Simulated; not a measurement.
# Gaps and decay in SnS2/ZnCl2 stacks, part 4 of 4

Wanted: band edges and complex bands along the stacking of SnS2/ZnCl2. The crystals are SnS2 1T layers and ZnCl2 1T layers, on a common net of side 3.68 Å (+0.0 % and +2.2 % against typed lattice constants near PBE's). Layer spacings come from each crystal relaxed along the normal on that net, and the joins take the mean spacing. The stacks are then relaxed. The first steps treat the bulk crystals alone.

PBE+D3(BJ) DFT, plane waves, PAW files (the session's first sound run).

So far, gap on path (eV): step 3 (the bulk crystal and its band edges, strain 0, crystal SnS2 1T layers) 1.19; step 5 (band edges, strain 0.0222, crystal ZnCl2 1T layers) 3.86; step 7 (band edges of the superlattice, atomic layers of each crystal 6×6) 1.53.

### Step 10. Band edges of the superlattice, atomic layers of each crystal 12×12

This step: PBE DFT, plane waves, PAW files.

Another period, with its own band edges.

Contents of input.yaml:

```yaml
crystal:
  lattice:
    - [3.68, 0.0, 0.0]
    - [-1.84, 3.1869734859, 0.0]
    - [0.0, 0.0, 45.9756172756]
  atoms:
    - { symbol: S, position: [0.3333333333, 0.6666666667, 0.0006775116] }
    - { symbol: Sn, position: [0.0, 0.0, 0.0327421158] }
    - { symbol: S, position: [0.6666666667, 0.3333333333, 0.0648164729] }
    - { symbol: S, position: [0.3333333333, 0.6666666667, 0.1258103168] }
    - { symbol: Sn, position: [0.0, 0.0, 0.1578609722] }
    - { symbol: S, position: [0.6666666667, 0.3333333333, 0.1899080034] }
    - { symbol: S, position: [0.3333333333, 0.6666666667, 0.2521652004] }
    - { symbol: Sn, position: [0.0, 0.0, 0.2842122317] }
    - { symbol: S, position: [0.6666666667, 0.3333333333, 0.3162628871] }
    - { symbol: S, position: [0.3333333333, 0.6666666667, 0.3772567309] }
    - { symbol: Sn, position: [0.0, 0.0, 0.409331088] }
    - { symbol: S, position: [0.6666666667, 0.3333333333, 0.4413956923] }
    - { symbol: Cl, position: [0.3333333333, 0.6666666667, 0.5070588685] }
    - { symbol: Zn, position: [0.0, 0.0, 0.5357638803] }
    - { symbol: Cl, position: [0.6666666667, 0.3333333333, 0.5645060881] }
    - { symbol: Cl, position: [0.3333333333, 0.6666666667, 0.6304724179] }
    - { symbol: Zn, position: [0.0, 0.0, 0.6592158804] }
    - { symbol: Cl, position: [0.6666666667, 0.3333333333, 0.6879615081] }
    - { symbol: Cl, position: [0.3333333333, 0.6666666667, 0.7541116958] }
    - { symbol: Zn, position: [0.0, 0.0, 0.7828573234] }
    - { symbol: Cl, position: [0.6666666667, 0.3333333333, 0.8116007859] }
    - { symbol: Cl, position: [0.3333333333, 0.6666666667, 0.8775671157] }
    - { symbol: Zn, position: [0.0, 0.0, 0.9063093236] }
    - { symbol: Cl, position: [0.6666666667, 0.3333333333, 0.9350143354] }
kpoints:
  mp_grid: { grid: [8, 8, 2] }
  band_path: { path: [VBM, CBM], npoints: 24 }
scf:
  occupations: { method: fixed }
  max_iter: 120
hamiltonian:
  xc: pbe
output:
  eigenvalues: true
  write_potential: true
  write_density: true
  volumetric_format: npy
```

Command:

```bash
> dft run input.yaml --threads 4 --pin off --max-ram 8192MiB --backend cpu --events-out ev --progress --plain --runs-dir out
```

Numbers of over 12 decimals in the logs are rounded to 6 here.

Log:

```text
[...]
Crystal: 24 atoms, lattice volume = 539.205 Å³
Basis set: ecut = 420 eV, 10545 PW (Γ)
Bands: 128, of which v1, the nominal top of the filled ones, is band 104 counted from 1 (103 counted from 0)
Symmetry: 12 space group operations
[...]
k-points: 20 of 128
[...]
SCF iter   1: F=—  HF=-53242.615029 eV  |F-HF|=—  |Δ(HF+E_count)|=         —  Δρ=1.19e-3  dr2=1.82e-2  ethr=1.77e-3  ⟨swp⟩=4.6  Hψ=9083  notcnv=0  defer=408
[...]
SCF iter   9: F=-53242.611011 eV  HF=-53242.611011 eV  |F-HF|=6.25e-9  |Δ(HF+E_count)|=   1.05e-8  Δρ=1.28e-6  dr2=1.17e-8  ethr=4.81e-11  ⟨swp⟩=13.2  Hψ=12793  notcnv=0
SCF 1 converged in 9 iterations: F = -53242.611011 eV  dr2 = 1.17e-8
[...]
SCF converged after 9 iterations
Free energy (F): -53242.611011 eV
[...]
Internal energy: -53242.611011 eV  (E = F + TS)
E sigma→0 (E₀):  -53242.611011 eV
Fermi energy:    5.258512 eV
[...]
--- Band table (eV; the first three rows and the last of 20) ---
  k-point 0: bands = [... 100 lower, 4.9560, 4.9875, 4.9875, 5.1867, 7.1273, 7.4401, 7.7857, 7.9710, ... 20 higher]
  k-point 1: bands = [... 100 lower, 4.9560, 4.9875, 4.9875, 5.1863, 7.1283, 7.4356, 7.8161, 7.9135, ... 20 higher]
  k-point 2: bands = [... 100 lower, 4.9845, 5.0618, 5.1068, 5.2517, 7.8346, 7.9144, 8.0241, 8.1260, ... 20 higher]
  k-point 19: bands = [... 100 lower, 4.5699, 4.7003, 4.8473, 4.9539, 7.2895, 7.5056, 7.7984, 8.0107, ... 20 higher]
```

Elapsed: 3.2 min, on 4 threads of Intel Xeon 6975P-C (Granite Rapids), shared host; peak memory 2.3 GiB; 9.8 min of CPU time.

This step gave:

```yaml
free_energy: -53242.6110 eV
gap_on_the_k_mesh: 1.391 eV
gap_on_path: 1.357 eV, by band count; negative where bands overlap
edge_places_on_path: 0, 0.6639 1/A along the path
```

The electronic bands at the labelled points (eV, zero at the Fermi level (highest filled level under fixed occupations); # counts the bands kept):

```tsv
point	#53	#54	#55	#56	#57	#58	#59	#60
VBM	-0.46	-0.37	-0.18	0.02	2.76	2.78	2.79	2.81
halfway	-0.43	-0.33	-0.25	-0.19	1.90	2.07	2.27	2.40
CBM	-0.59	-0.55	-0.40	-0.31	1.38	1.48	1.53	1.66
```

The searched edges give 1.36 eV, under the 1.39 eV of the mesh, which misses an edge.

For the gap on path, step 7 gave 1.53 eV; this run, with 24 atoms and atomic layers of each crystal 12×12, gives 1.36 eV.

### Step 11. Minibands and complex bands along the stacking, atomic layers of each crystal 12×12

This step: PBE DFT, plane waves, PAW files; complex bands by layer matching along the plane's normal.

The whole cell is now the period, so open channels are minibands and Im kz is the decay through the stack.

input.yaml, as its differences from that of step 10:

```diff
@@ -32,3 +32,2 @@
   mp_grid: { grid: [8, 8, 2] }
-  band_path: { path: [VBM, CBM], npoints: 24 }
 scf:
@@ -40,4 +39,6 @@
   eigenvalues: true
-  write_potential: true
-  write_density: true
-  volumetric_format: npy
+  transmission:
+    leads: [[0, 0]]
+    kpoints: [[0.0, 0.0], [-0.4609, 0.0]]
+    e_range: [-1.5, 2.86]
+    de: 0.06
```

Log:

```text
[...]
Crystal: 24 atoms, lattice volume = 539.205 Å³
Basis set: ecut = 420 eV, 10545 PW (Γ)
Bands: 128, of which v1, the nominal top of the filled ones, is band 104 counted from 1 (103 counted from 0)
Symmetry: 12 space group operations
[...]
k-points: 20 of 128
[...]
SCF iter   1: F=—  HF=-53242.615029 eV  |F-HF|=—  |Δ(HF+E_count)|=         —  Δρ=1.19e-3  dr2=1.82e-2  ethr=1.77e-3  ⟨swp⟩=4.6  Hψ=9083  notcnv=0  defer=408
[...]
SCF iter   9: F=-53242.611011 eV  HF=-53242.611011 eV  |F-HF|=6.25e-9  |Δ(HF+E_count)|=   1.05e-8  Δρ=1.28e-6  dr2=1.17e-8  ethr=4.81e-11  ⟨swp⟩=13.2  Hψ=12793  notcnv=0
SCF 1 converged in 9 iterations: F = -53242.611011 eV  dr2 = 1.17e-8
[...]
transmission: 57 of 114 steps passed
transmission: 114 of 114 steps passed
SCF converged after 9 iterations
Free energy (F): -53242.611011 eV
[...]
Internal energy: -53242.611011 eV  (E = F + TS)
E sigma→0 (E₀):  -53242.611011 eV
Fermi energy:    5.258512 eV
[...]
--- Band table (eV; the first three rows and the last of 20) ---
  k-point 0: bands = [... 100 lower, 4.9560, 4.9875, 4.9875, 5.1867, 7.1273, 7.4401, 7.7857, 7.9710, ... 20 higher]
  k-point 1: bands = [... 100 lower, 4.9560, 4.9875, 4.9875, 5.1863, 7.1283, 7.4356, 7.8161, 7.9135, ... 20 higher]
  k-point 2: bands = [... 100 lower, 4.9845, 5.0618, 5.1068, 5.2517, 7.8346, 7.9144, 8.0241, 8.1260, ... 20 higher]
  k-point 19: bands = [... 100 lower, 4.5699, 4.7003, 4.8473, 4.9539, 7.2895, 7.5056, 7.7984, 8.0107, ... 20 higher]
--- Transmission ---
  basis      : 109 plane waves across, 57 finite elements along
  points     : 2, as listed
[...]
channels       : 0.000000e0 a spin
[...]
slowest decay  : 0.2214 /Å at (0.0000, 0.0000)
```

The job ended after 97 s (4 threads; peak memory 2.3 GiB; 2.4 min of CPU time).

This step gave:

```
decay constant at the filling level, zone centre          : 0.2214 Å⁻¹
decay constant at the filling level, slowest listed point : 0.2214 Å⁻¹
```

Lower lead, k parallel (0, 0); values up to 0.392 1/Å, a degenerate pair printed once or twice; energies at which all values exceed this have no row. Table of Im kz of the slowest decaying states by energy, zero at the highest filled level on the SCF mesh:

```tsv
energy (eV)	decay 1 (Å⁻¹)	decay 2 (Å⁻¹)
-1.380	0.0361	-
-1.200	0.0567	-
-1.020	0.0822	-
-0.780	0.113	-
-0.600	0.0968	-
-0.420	0.126	-
-0.180	0.139	-
0.000	0.147	-
0.180	0.185	-
0.420	0.209	-
0.600	0.218	-
0.780	0.222	-
1.020	0.221	-
1.200	0.215	-
1.380	0.204	-
1.620	0.176	-
1.800	0.131	-
1.980	0.114	-
2.220	0.0742	-
2.400	0.0787	-
2.580	0.0256	-
2.820	0.0146	-
```

Lower lead, k parallel (-0.4609, 0); values up to 0.392 1/Å, a degenerate pair printed once or twice; energies at which all values exceed this have no row. Im kz of the slowest decaying states against energy, zero at the highest filled level on the SCF mesh:

```tsv
energy (eV)	decay 1 (Å⁻¹)	decay 2 (Å⁻¹)	decay 3 (Å⁻¹)
-1.380	0.179	0.233	0.257
-1.200	0.216	0.235	0.323
-1.020	0.219	0.220	0.344
-0.780	0.141	0.226	0.327
-0.600	0.155	0.273	0.277
-0.420	0.252	0.271	0.301
-0.180	0.294	0.321	0.387
0.000	0.313	0.330	-
0.180	0.326	0.336	-
0.420	0.336	0.338	-
0.600	0.333	0.341	-
0.780	0.326	0.341	-
1.020	0.307	0.335	-
1.200	0.279	0.325	-
1.380	0.119	0.303	-
1.620	0.226	0.290	-
1.800	0.289	0.300	-
1.980	0.313	0.315	-
2.220	0.318	0.331	-
2.400	0.316	0.337	-
2.580	0.308	0.339	-
2.820	0.286	0.338	-
```

At the listed wavevectors the last open channel is at -1.44 eV and the next at +2.70 eV on the grid, wider than the gap, since narrow bands can fall between grid energies. At +0.72 eV, the grid energy nearest the filling level (the middle of the gap on the SCF mesh), the slowest state at the listed wavevectors decays with κ = 0.221 Å⁻¹, its amplitude falling by e over 4.5 Å.

### Step 12. Relaxing the interfaces, stack SnS2 3 / ZnCl2 9, atomic layers of each crystal 3×9

This step: PBE+D3(BJ) DFT, plane waves, PAW files.

System of this step: SnS2 (3) / ZnCl2 (9). The cell holds 12 atoms: 2 S, 1 Sn, 6 Cl and 3 Zn. Its edges and angles: a = 3.680 Å, b = 3.680 Å, c = 22.898 Å, α = 90.0°, β = 90.0°, γ = 120.0°. Regions: 0: SnS2, 3 atoms (2 S and 1 Sn); 1: ZnCl2, 9 atoms (6 Cl and 3 Zn). The structure's axis is c.

The stack is relaxed at a fixed cell, since the spacings at the joins were only estimated. The total length stays as laid.

Contents of input.yaml:

```yaml
crystal:
  lattice:
    - [3.68, 0.0, 0.0]
    - [-1.84, 3.1869734859, 0.0]
    - [0.0, 0.0, 22.8980003265]
  atoms:
    - { symbol: S, position: [0.3333333333, 0.6666666667, 0.0] }
    - { symbol: Sn, position: [0.0, 0.0, 0.0643946948] }
    - { symbol: S, position: [0.6666666667, 0.3333333333, 0.1287893895] }
    - { symbol: Cl, position: [0.3333333333, 0.6666666667, 0.2576167392] }
    - { symbol: Zn, position: [0.0, 0.0, 0.3153752205] }
    - { symbol: Cl, position: [0.6666666667, 0.3333333333, 0.3731337018] }
    - { symbol: Cl, position: [0.3333333333, 0.6666666667, 0.5066362135] }
    - { symbol: Zn, position: [0.0, 0.0, 0.5643946948] }
    - { symbol: Cl, position: [0.6666666667, 0.3333333333, 0.6221531761] }
    - { symbol: Cl, position: [0.3333333333, 0.6666666667, 0.7556556878] }
    - { symbol: Zn, position: [0.0, 0.0, 0.8134141691] }
    - { symbol: Cl, position: [0.6666666667, 0.3333333333, 0.8711726504] }
kpoints:
  mp_grid: { grid: [8, 8, 2] }
scf:
  occupations: { method: fixed }
  max_iter: 120
hamiltonian:
  xc: pbe
  dispersion: d3bj
output:
  eigenvalues: false
  forces: true
relax:
  f_tol: 0.02
  max_steps: 40
```

Log:

```text
[...]
Crystal: 12 atoms, lattice volume = 268.549 Å³
Basis set: ecut = 420 eV, 5273 PW (Γ), exchange–correlation on 50×50×320 points (8 copies of the dense FFT grid, shifted against one another)
Bands: 64, of which v1, the nominal top of the filled ones, is band 52 counted from 1 (51 counted from 0)
Symmetry: 12 space group operations
[...]
k-points: 20 of 128
[...]
- { symbol: Cl, position: [0.333333, 0.666667, 0.259417] }
    - { symbol: Zn, position: [0, 0, 0.317035] }
    - { symbol: Cl, position: [0.666667, 0.333333, 0.374718] }
    - { symbol: Cl, position: [0.333333, 0.666667, 0.506707] }
    - { symbol: Zn, position: [0, 0, 0.564395] }
    - { symbol: Cl, position: [0.666667, 0.333333, 0.622082] }
    - { symbol: Cl, position: [0.333333, 0.666667, 0.754072] }
    - { symbol: Zn, position: [0, 0, 0.811755] }
    - { symbol: Cl, position: [0.666667, 0.333333, 0.869372] }
[...]
[key lines of the parts left out:]
SCF converged after 8 iterations
Free energy (F): -24276.105683 eV
Fermi energy:    4.389273 eV
```

Run time: 28 s. Hardware: 4 threads; peak memory 0.93 GiB; 39 s of CPU time.

The steps of the relaxation:

```tsv
step	energy less that of the first step (eV)	largest force component (eV/Å)
1	0.0000	0.0348
2	0.0009	0.0605
3	-0.0011	0.0018
```

Relaxation step 2 was tried and not accepted.

Forces are held to the 12 operations that the run works with; a distortion that breaks them can't arise in this run.

The atoms that moved most (Å):

```tsv
atom	dx	dy	dz	length
Cl12	0.000	0.000	-0.041	0.041
Cl4	0.000	0.000	0.041	0.041
Zn11	0.000	0.000	-0.038	0.038
Zn5	0.000	0.000	0.038	0.038
Cl10	0.000	0.000	-0.036	0.036
Cl6	0.000	0.000	0.036	0.036
```

The largest force component on a free atom ends at 0.0018 eV/Å.

### Step 13. Band edges of the superlattice, atomic layers of each crystal 3×9

This step: PBE DFT, plane waves, PAW files.

Another period, with its own band edges.

Contents of input.yaml:

```yaml
crystal:
  lattice:
    - [3.68, 0.0, 0.0]
    - [-1.84, 3.1869734859, 0.0]
    - [0.0, 0.0, 22.8980003265]
  atoms:
    - { symbol: S, position: [0.3333333333, 0.6666666667, 3.77184e-05] }
    - { symbol: Sn, position: [0.0, 0.0, 0.0643946948] }
    - { symbol: S, position: [0.6666666667, 0.3333333333, 0.1287516711] }
    - { symbol: Cl, position: [0.3333333333, 0.6666666667, 0.2594169201] }
    - { symbol: Zn, position: [0.0, 0.0, 0.3170347952] }
    - { symbol: Cl, position: [0.6666666667, 0.3333333333, 0.3747175743] }
    - { symbol: Cl, position: [0.3333333333, 0.6666666667, 0.5067074989] }
    - { symbol: Zn, position: [0.0, 0.0, 0.5643946948] }
    - { symbol: Cl, position: [0.6666666667, 0.3333333333, 0.6220818907] }
    - { symbol: Cl, position: [0.3333333333, 0.6666666667, 0.7540718153] }
    - { symbol: Zn, position: [0.0, 0.0, 0.8117545944] }
    - { symbol: Cl, position: [0.6666666667, 0.3333333333, 0.8693724695] }
kpoints:
  mp_grid: { grid: [8, 8, 2] }
  band_path: { path: [VBM, CBM], npoints: 24 }
scf:
  occupations: { method: fixed }
  max_iter: 120
hamiltonian:
  xc: pbe
output:
  eigenvalues: true
  write_potential: true
  write_density: true
  volumetric_format: npy
```

Log:

```text
[...]
Crystal: 12 atoms, lattice volume = 268.549 Å³
Basis set: ecut = 420 eV, 5273 PW (Γ)
Bands: 64, of which v1, the nominal top of the filled ones, is band 52 counted from 1 (51 counted from 0)
Symmetry: 12 space group operations
[...]
k-points: 20 of 128
[...]
--- Band table (eV; the first three rows and the last of 20) ---
  k-point 0: bands = [... 48 lower, 3.9137, 3.9346, 4.2901, 4.2901, 6.7653, 7.4113, 7.6677, 8.0386, ... 8 higher]
  k-point 1: bands = [... 48 lower, 3.9138, 3.9138, 4.2901, 4.2901, 6.7967, 7.3094, 7.7945, 7.9811, ... 8 higher]
  k-point 2: bands = [... 48 lower, 3.4895, 3.7317, 3.9891, 4.3891, 7.2921, 7.8050, 8.0213, 8.2001, ... 8 higher]
  k-point 19: bands = [... 48 lower, 3.0469, 3.1308, 3.7702, 3.9708, 7.0100, 8.3877, 8.5253, 8.6240, ... 8 higher]
[key lines of the parts left out:]
SCF converged after 8 iterations
Free energy (F): -24273.121570 eV
Fermi energy:    4.389130 eV
```

The job ended after 64 s (4 threads; peak memory 0.86 GiB).

Electronic bands along the path, in eV, zero at the Fermi level (highest filled level under fixed occupations); v1 is the highest filled band, c1 the lowest empty one:

```tsv
point	v4	v3	v2	v1	c1	c2	c3	c4
VBM	-1.00	-0.80	-0.39	0.00	2.95	3.53	3.70	3.86
halfway	-1.15	-0.99	-0.37	0.00	2.92	3.69	3.81	3.92
CBM	-1.32	-1.25	-0.47	-0.24	1.66	3.42	3.43	3.53
```

The searched edges give 1.66 eV, against 1.66 eV on the mesh.

### Step 14. Minibands and complex bands along the stacking, atomic layers of each crystal 3×9

This step: PBE DFT, plane waves, PAW files; complex bands by layer matching along the plane's normal.

The whole cell is now the period, so open channels are minibands and Im kz is the decay through the stack.

input.yaml, as its differences from that of step 13:

```diff
@@ -20,3 +20,2 @@
   mp_grid: { grid: [8, 8, 2] }
-  band_path: { path: [VBM, CBM], npoints: 24 }
 scf:
@@ -28,4 +27,6 @@
   eigenvalues: true
-  write_potential: true
-  write_density: true
-  volumetric_format: npy
+  transmission:
+    leads: [[0, 0]]
+    kpoints: [[0.0, 0.0], [-0.5, 0.0]]
+    e_range: [-1.5, 3.16]
+    de: 0.07
```

Log:

```text
[...]
Crystal: 12 atoms, lattice volume = 268.549 Å³
Basis set: ecut = 420 eV, 5273 PW (Γ)
Bands: 64, of which v1, the nominal top of the filled ones, is band 52 counted from 1 (51 counted from 0)
Symmetry: 12 space group operations
[...]
k-points: 20 of 128
[...]
k-point 2: bands = [... 48 lower, 3.4895, 3.7317, 3.9891, 4.3891, 7.2921, 7.8050, 8.0213, 8.2001, ... 8 higher]
  k-point 19: bands = [... 48 lower, 3.0469, 3.1308, 3.7702, 3.9708, 7.0100, 8.3877, 8.5253, 8.6240, ... 8 higher]
--- Transmission ---
  basis      : 109 plane waves across, 30 finite elements along
  points     : 2, as listed
[...]
channels       : 0.000000e0 a spin
[...]
slowest decay  : 0.2674 /Å at (0.0000, 0.0000)
[key lines of the parts left out:]
SCF converged after 8 iterations
Free energy (F): -24273.121570 eV
Fermi energy:    4.389130 eV
```

It took 32 s on 4 threads; peak memory 0.85 GiB; 43 s of CPU time.

Lower lead, k parallel (0, 0); values up to 0.787 1/Å, a degenerate pair printed once or twice; energies at which all values exceed this have no row. Im kz of the slowest decaying states against energy, zero at the highest filled level on the SCF mesh:

```tsv
energy (eV)	decay 1 (Å⁻¹)	decay 2 (Å⁻¹)
-1.50	0.0447	0.483
-1.36	0.218	-
-1.15	0.0808	0.526
-1.01	0.113	0.600
-0.87	0.128	0.635
-0.73	0.130	0.647
-0.52	0.0827	0.595
-0.38	0.119	0.632
-0.24	0.170	0.657
-0.10	0.199	0.473
-0.03	0.210	0.673
0.11	0.228	0.743
0.25	0.241	0.783
0.39	0.251	-
0.60	0.262	-
0.74	0.266	-
0.88	0.268	-
1.02	0.269	-
1.23	0.266	-
1.37	0.261	-
1.51	0.254	-
1.72	0.238	-
1.86	0.223	-
2.00	0.203	-
2.14	0.175	-
2.35	0.0758	-
2.49	0.0973	-
2.63	0.112	-
2.77	0.0964	-
2.98	-	-
3.12	0.0556	0.780
```

At the listed wavevectors the last open channel is at -1.29 eV and the next at +2.98 eV on the grid, wider than the gap, since narrow bands can fall between grid energies. At +0.81 eV, the grid energy nearest the filling level (the middle of the gap on the SCF mesh), the slowest state at the listed wavevectors decays with κ = 0.267 Å⁻¹, its amplitude falling by e over 3.7 Å.

### Step 15. Outcome

| Item | Value |
| --- | --- |
| gap, 6+6 layers | 1.53 eV |
| gap, 12+12 layers | 1.36 eV |
| gap, 3+9 layers | 1.66 eV |
| least decay at +0.78 eV, listed points, 6+6 layers | 0.221 Å⁻¹ |
| least decay at +0.72 eV, listed points, 12+12 layers | 0.221 Å⁻¹ |
| least decay at +0.81 eV, listed points, 3+9 layers | 0.267 Å⁻¹ |

In words: The gap is smallest for 12+12 layers and largest for 3+9, a spread of 0.30 eV (1.36 to 1.66 eV). Both layers differ between these two. A semilocal functional narrows gaps.

[Logs are printed without paths, hosts, clocks, repeated set-up lines and the standing remarks that a program may print on its own settings, such as how far it seeks lower states.]

[Hosts, paths, dates, database ids (printed as entryN), source tags and the programs' standing remarks are cut or masked in the printed files.]
